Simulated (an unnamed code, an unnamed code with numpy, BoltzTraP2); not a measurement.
# SiGeC2 (invented, CuAu-ordered zincblende type): band edges against volume, part 4 of 4

Wanted: the band edges of SiGeC2 (invented, CuAu-ordered zincblende type) over a range of volumes. The cell was relaxed beforehand at this level; its volume lies 2.1 % under that of the starting entry.

unnamed code; DFT PBEsol, scalar-relativistic, plane waves, PAW.

So far, gap on the ground-state mesh (eV): step 2 (tighter thresholds) 1.38; step 9 (effective masses, V/V0 1.03) 1.40; step 12 (effective masses, V/V0 0.97) 1.36; step 15 (curvature at the band edges, V/V0 0.94) 1.34; step 18 (curvature at the band edges, V/V0 0.9) 1.31.

**20. Bands over the whole zone, V/V0 0.85**

input.yaml reads:

```yaml
crystal:
  lattice:
    - [2.9927843612, 0.0, 0.0]
    - [0.0, 2.9927843612, 0.0]
    - [0.0, 0.0, 4.2091035895]
  atoms:
    - { symbol: Si, position: [0.0, 0.0, 0.0] }
    - { symbol: Ge, position: [0.5, 0.5, 0.5] }
    - { symbol: C, position: [0.0, 0.5, 0.2361791356] }
    - { symbol: C, position: [0.5, 0.0, 0.7638208644] }
kpoints:
  mp_grid: { grid: [8, 8, 6] }
  band_path:
    path:
      - [[0.0, 0.0, 0.0], [0.0, 0.5, 0.0], [0.5, 0.5, 0.0], [0.0, 0.0, 0.0], [0.0, 0.0, 0.5], [0.0, 0.5, 0.5], [0.5, 0.5, 0.5], [0.0, 0.0, 0.5]]
      - [[0.0, 0.5, 0.0], [0.0, 0.5, 0.5]]
      - [[0.5, 0.5, 0.0], [0.5, 0.5, 0.5]]
    npoints: 8
hamiltonian:
  xc: pbesol
scf:
  occupations: { method: gaussian, width: 0.01 }
  n_extra_bands: 10
output:
  eigenvalues: true
  boltztrap: { nscf_kmesh: [14, 14, 10] }
checkpoint:
  read: start.run
  write: ck
  compress: false
  write_wavefunctions: false
  write_every: 100000
```

Launch:

```sh
$ dft run input.yaml --threads 4 --pin off --max-ram 8192MiB --backend cpu --events-out ev --progress --plain --runs-dir out
```

Numbers of over 12 decimals in the logs are rounded to 6 here.

The log of the run:

```text
[...]
Crystal: 4 atoms, lattice volume = 37.700 Å³
Basis set: ecut = 420 eV, 711 PW (Γ)
Bands: 23, of which v1, the nominal top of the filled ones, is band 13 counted from 1 (12 counted from 0)
Symmetry: 8 space group operations
[...]
k-points: 60 of 384 (time reversal used)
[...]
--- Band table (eV; the first three rows and the last of 60) ---
  k-point 0: bands = [... 9 lower, 8.9182, 12.4387, 12.9241, 12.9241, 14.7219, 17.0016, 19.3008, 20.5875, ... 6 higher]
  k-point 1: bands = [... 9 lower, 9.0975, 12.0722, 12.4948, 12.4948, 14.8139, 17.2775, 19.6359, 20.1479, ... 6 higher]
  k-point 2: bands = [... 9 lower, 9.6122, 10.9640, 11.5521, 11.5521, 15.5202, 18.0335, 18.5889, 20.3837, ... 6 higher]
  k-point 59: bands = [... 9 lower, 6.7751, 7.2175, 7.2175, 7.3041, 18.4462, 18.4462, 22.1415, 22.9596, ... 6 higher]
[key lines of the parts left out:]
SCF converged after 7 iterations
Free energy (F): -5367.280394 eV
Fermi energy:    13.560187 eV
```

The job ended after 4.5 s (4 threads of Arm Neoverse V2, shared host; peak memory 0.37 GiB; 17 s of CPU time).

The electronic bands at the labelled points (eV, zero at the Fermi level of the run; v1 is the highest filled band, c1 the lowest empty one):

| point | v4 | v3 | v2 | v1 | c1 | c2 | c3 | c4 |
| --- | --- | --- | --- | --- | --- | --- | --- | --- |
| Γ | -4.64 | -1.12 | -0.64 | -0.64 | 1.16 | 3.44 | 5.74 | 7.03 |
| halfway | -3.94 | -3.61 | -2.52 | -0.89 | 2.43 | 6.54 | 6.68 | 7.58 |
| X | -5.87 | -5.72 | -2.49 | -1.98 | 4.41 | 5.62 | 8.14 | 8.44 |
| halfway | -5.32 | -5.18 | -4.58 | -4.32 | 2.82 | 3.30 | 5.12 | 6.56 |
| M | -4.65 | -4.52 | -4.52 | -4.42 | 0.64 | 0.64 | 2.78 | 4.36 |
| halfway | -6.35 | -4.24 | -3.04 | -2.98 | 3.36 | 4.68 | 5.45 | 9.32 |
| Γ | -4.64 | -1.12 | -0.64 | -0.64 | 1.16 | 3.44 | 5.74 | 7.03 |
| halfway | -4.24 | -1.96 | -1.51 | -1.51 | 1.51 | 4.04 | 5.71 | 6.71 |
| Z | -3.36 | -3.36 | -2.79 | -2.79 | 2.97 | 3.82 | 5.44 | 6.08 |
| halfway | -2.92 | -2.64 | -2.43 | -2.31 | 4.45 | 5.43 | 6.69 | 7.74 |
| R | -2.39 | -2.12 | -1.83 | -1.72 | 4.69 | 5.40 | 6.54 | 6.74 |
| halfway | -5.10 | -4.98 | -3.44 | -3.41 | 4.63 | 5.01 | 6.67 | 7.19 |
| A | -6.79 | -6.34 | -6.34 | -6.26 | 4.89 | 4.89 | 8.58 | 9.40 |
| halfway | -5.83 | -5.83 | -2.36 | -1.92 | 4.97 | 5.00 | 7.85 | 8.59 |
| Z | -3.36 | -3.36 | -2.79 | -2.79 | 2.97 | 3.82 | 5.44 | 6.08 |
| jump to X | -5.87 | -5.72 | -2.49 | -1.98 | 4.41 | 5.62 | 8.14 | 8.44 |
| halfway | -3.52 | -3.51 | -2.44 | -1.85 | 4.95 | 5.83 | 6.57 | 6.99 |
| R | -2.39 | -2.12 | -1.83 | -1.72 | 4.69 | 5.40 | 6.54 | 6.74 |
| jump to M | -4.65 | -4.52 | -4.52 | -4.42 | 0.64 | 0.64 | 2.78 | 4.36 |
| halfway | -5.62 | -5.55 | -5.55 | -5.43 | 2.52 | 2.52 | 4.89 | 6.02 |
| A | -6.79 | -6.34 | -6.34 | -6.26 | 4.89 | 4.89 | 8.58 | 9.40 |

The electronic bands as a text plot (rows in eV, shown from -8.6 to 4.4 only):

```
    4.1 |     +    + +  + ++ +  + ++ +               +++      +
    3.5 |+   +   ++    + +    ++    +                 ++     + +
    3.0 |         + +++            +
    2.5 |   +      +   ++   +    ++
    1.9 |  +       +                                          +
    1.4 |++           ++     ++++                            +
    0.8 |           +++
    0.3 |
   -0.2 |
   -0.8 |****                ***
   -1.3 |**  *              *****
   -1.9 | **  **            *   *     ****         ***  *****
   -2.4 |  **  *          **     ** *******        **********
   -3.0 |    ** *        ***     * ****   **      *   **
   -3.5 |   *   **      *         ***     * *         **  *
   -4.0 |  ***   *     * *      ** *       *     *   *
   -4.6 |**       *****       **                      ** *   *
   -5.1 |*    *   **  *      *    ***       **  *   **** *   **
   -5.7 | *  * ***     **   *    *  *         * *  * *  *      *
   -6.2 |     *         ****         *         *  * *          **
   -6.7 |  *  *          *           *       ****** *           *
   -7.3 |   ** ****    *        *               *  *    *
   -7.8 |     *  ***                              *     **
   -8.4 |    *     *                  *       *****      *      *
         Γ     X     M        Γ   Z      R     A       Z|X R|M  A
```

The path shows an indirect gap of 1.27 eV (valence top at Γ, conduction bottom at M). The least direct gap is 1.80 eV.

**21. Curvature at the band edges, V/V0 0.85**

input.yaml, the sections that differ from step 20:

```yaml
kpoints:
  mp_grid: { grid: [8, 8, 6] }
output:
  eigenvalues: true
  eigenstates:
    kpoints:
      - [-0.5, -0.5, 0.0]
      - [-0.496189469, -0.5, 0.0]
      - [-0.5, -0.496189469, 0.0]
      - [-0.5, -0.5, 0.005359197]
      - [-0.497305547, -0.497305547, 0.0]
      - [-0.497305547, -0.502694453, 0.0]
      - [-0.497305547, -0.5, 0.003789525]
      - [-0.497305547, -0.5, -0.003789525]
      [... 151 more points cut here ...]
# crystal, hamiltonian, scf, checkpoint: as in step 20
```

The log of the run:

```text
[...]
Crystal: 4 atoms, lattice volume = 37.700 Å³
Basis set: ecut = 420 eV, 711 PW (Γ)
Bands: 23, of which v1, the nominal top of the filled ones, is band 13 counted from 1 (12 counted from 0)
Symmetry: 8 space group operations
[...]
k-points: 60 of 384 (time reversal used)
[...]
--- Band table (eV; the first three rows and the last of 60) ---
  k-point 0: bands = [... 9 lower, 8.9182, 12.4387, 12.9241, 12.9241, 14.7219, 17.0016, 19.3008, 20.5875, ... 6 higher]
  k-point 1: bands = [... 9 lower, 9.0975, 12.0722, 12.4948, 12.4948, 14.8139, 17.2775, 19.6359, 20.1479, ... 6 higher]
  k-point 2: bands = [... 9 lower, 9.6122, 10.9640, 11.5521, 11.5521, 15.5202, 18.0335, 18.5889, 20.3837, ... 6 higher]
  k-point 59: bands = [... 9 lower, 6.7751, 7.2175, 7.2175, 7.3041, 18.4462, 18.4462, 22.1415, 22.9596, ... 6 higher]
[key lines of the parts left out:]
SCF converged after 7 iterations
Free energy (F): -5367.280394 eV
Fermi energy:    13.560187 eV
```

It took 3.6 s on 4 threads; peak memory 0.37 GiB; 14 s of CPU time.

Principal masses from central differences at 0.008 and 0.03 1/Å; none where several bands meet, where no mass tensor could be fitted or where the gap at the point is too small for a parabola. Band extrema:

| band | point | k1 | k2 | k3 | valleys in the zone | degeneracy | E - E_VBM (eV) | direct gap there (eV) | m1 (m_e) | m2 (m_e) | m3 (m_e) | DOS mass of one valley (m_e) | conductivity mass (m_e) | non-parabolicity (1/eV) |
| --- | --- | --- | --- | --- | --- | --- | --- | --- | --- | --- | --- | --- | --- | --- |
| conduction | M | -0.5 | -0.5 | 0 | 1 | 2 | 1.272 | 5.055 | - | - | - | - | - | - |
| conduction | Γ | 0 | 0 | 0 | 1 | 1 | 1.798 | 1.798 | - | - | - | - | - | - |
| valence | Γ | 0 | 0 | 0 | 1 | 2 | 0 | 1.798 | - | - | - | - | - | - |

At V/V0 = 0.85 the gap is 1.27 eV, from Γ to M, against 1.31 eV (Γ to M) at 0.9.

**22. The series**

This step: DFT PBEsol, scalar-relativistic, plane waves, PAW (unnamed code with numpy post-processing).

Series, by row:

| V/V0 | pressure (GPa) | gap (eV) | VBM | CBM | electron conductivity mass (m_e) | hole conductivity mass (m_e) |
| --- | --- | --- | --- | --- | --- | --- |
| 1.06 | -10.53 | 1.415 | Γ | M | 0.323 | 0.58 |
| 1.03 | -5.67 | 1.399 | Γ | M | 0.319 | 0.575 |
| 1 | 0 | 1.38 | Γ | M | 0.317 | 0.569 |
| 0.97 | 6.6 | 1.362 | Γ | M | 0.313 | 0.566 |
| 0.94 | 14.3 | 1.342 | Γ | M | 0.308 | 0.565 |
| 0.9 | 26.56 | 1.312 | Γ | M | 0.305 | 0.56 |
| 0.85 | 45.89 | 1.272 | Γ | M | 0.3 | 0.555 |

Gap against pressure:

| pressure (GPa) | gap (eV) |
| --- | --- |
| -10.5 | 1.41 |
| -5.7 | 1.40 |
| 0.0 | 1.38 |
| 6.6 | 1.36 |
| 14.3 | 1.34 |
| 26.6 | 1.31 |
| 45.9 | 1.27 |

**23. Outcome**

- V/V0, first and last: 1.06 and 0.85
- pressure (GPa), first and last: -10.53 and 45.89
- gap (eV), first and last: 1.415 and 1.272
- electron conductivity mass (m_e), first and last: 0.323 and 0.3
- hole conductivity mass (m_e), first and last: 0.58 and 0.555

In words: A parabola through the 4 points from -10.5 to 6.6 GPa with the conduction minimum at M gives a gap of 1.38 eV and a slope of -3 meV/GPa at zero pressure. The gap narrows with pressure over the whole range. A real crystal may change phase within this range. Semilocal functionals usually give gaps that are too small, and light masses that are too light along with them. Spin–orbit coupling is left out, which can shift and split bands of the heavier elements. The structure was built on a prototype and is not known to exist; its stability against other structures was not tested.

[Launcher and loader lines and one remark on files are left out of these logs.]

[Logs are printed without paths, hosts, clocks, repeated set-up lines and the standing remarks that a program may print on its own settings, such as how far it seeks lower states.]

[Hosts, paths, dates, database ids (printed as entryN), source tags and the programs' standing remarks are cut or masked in the printed files.]
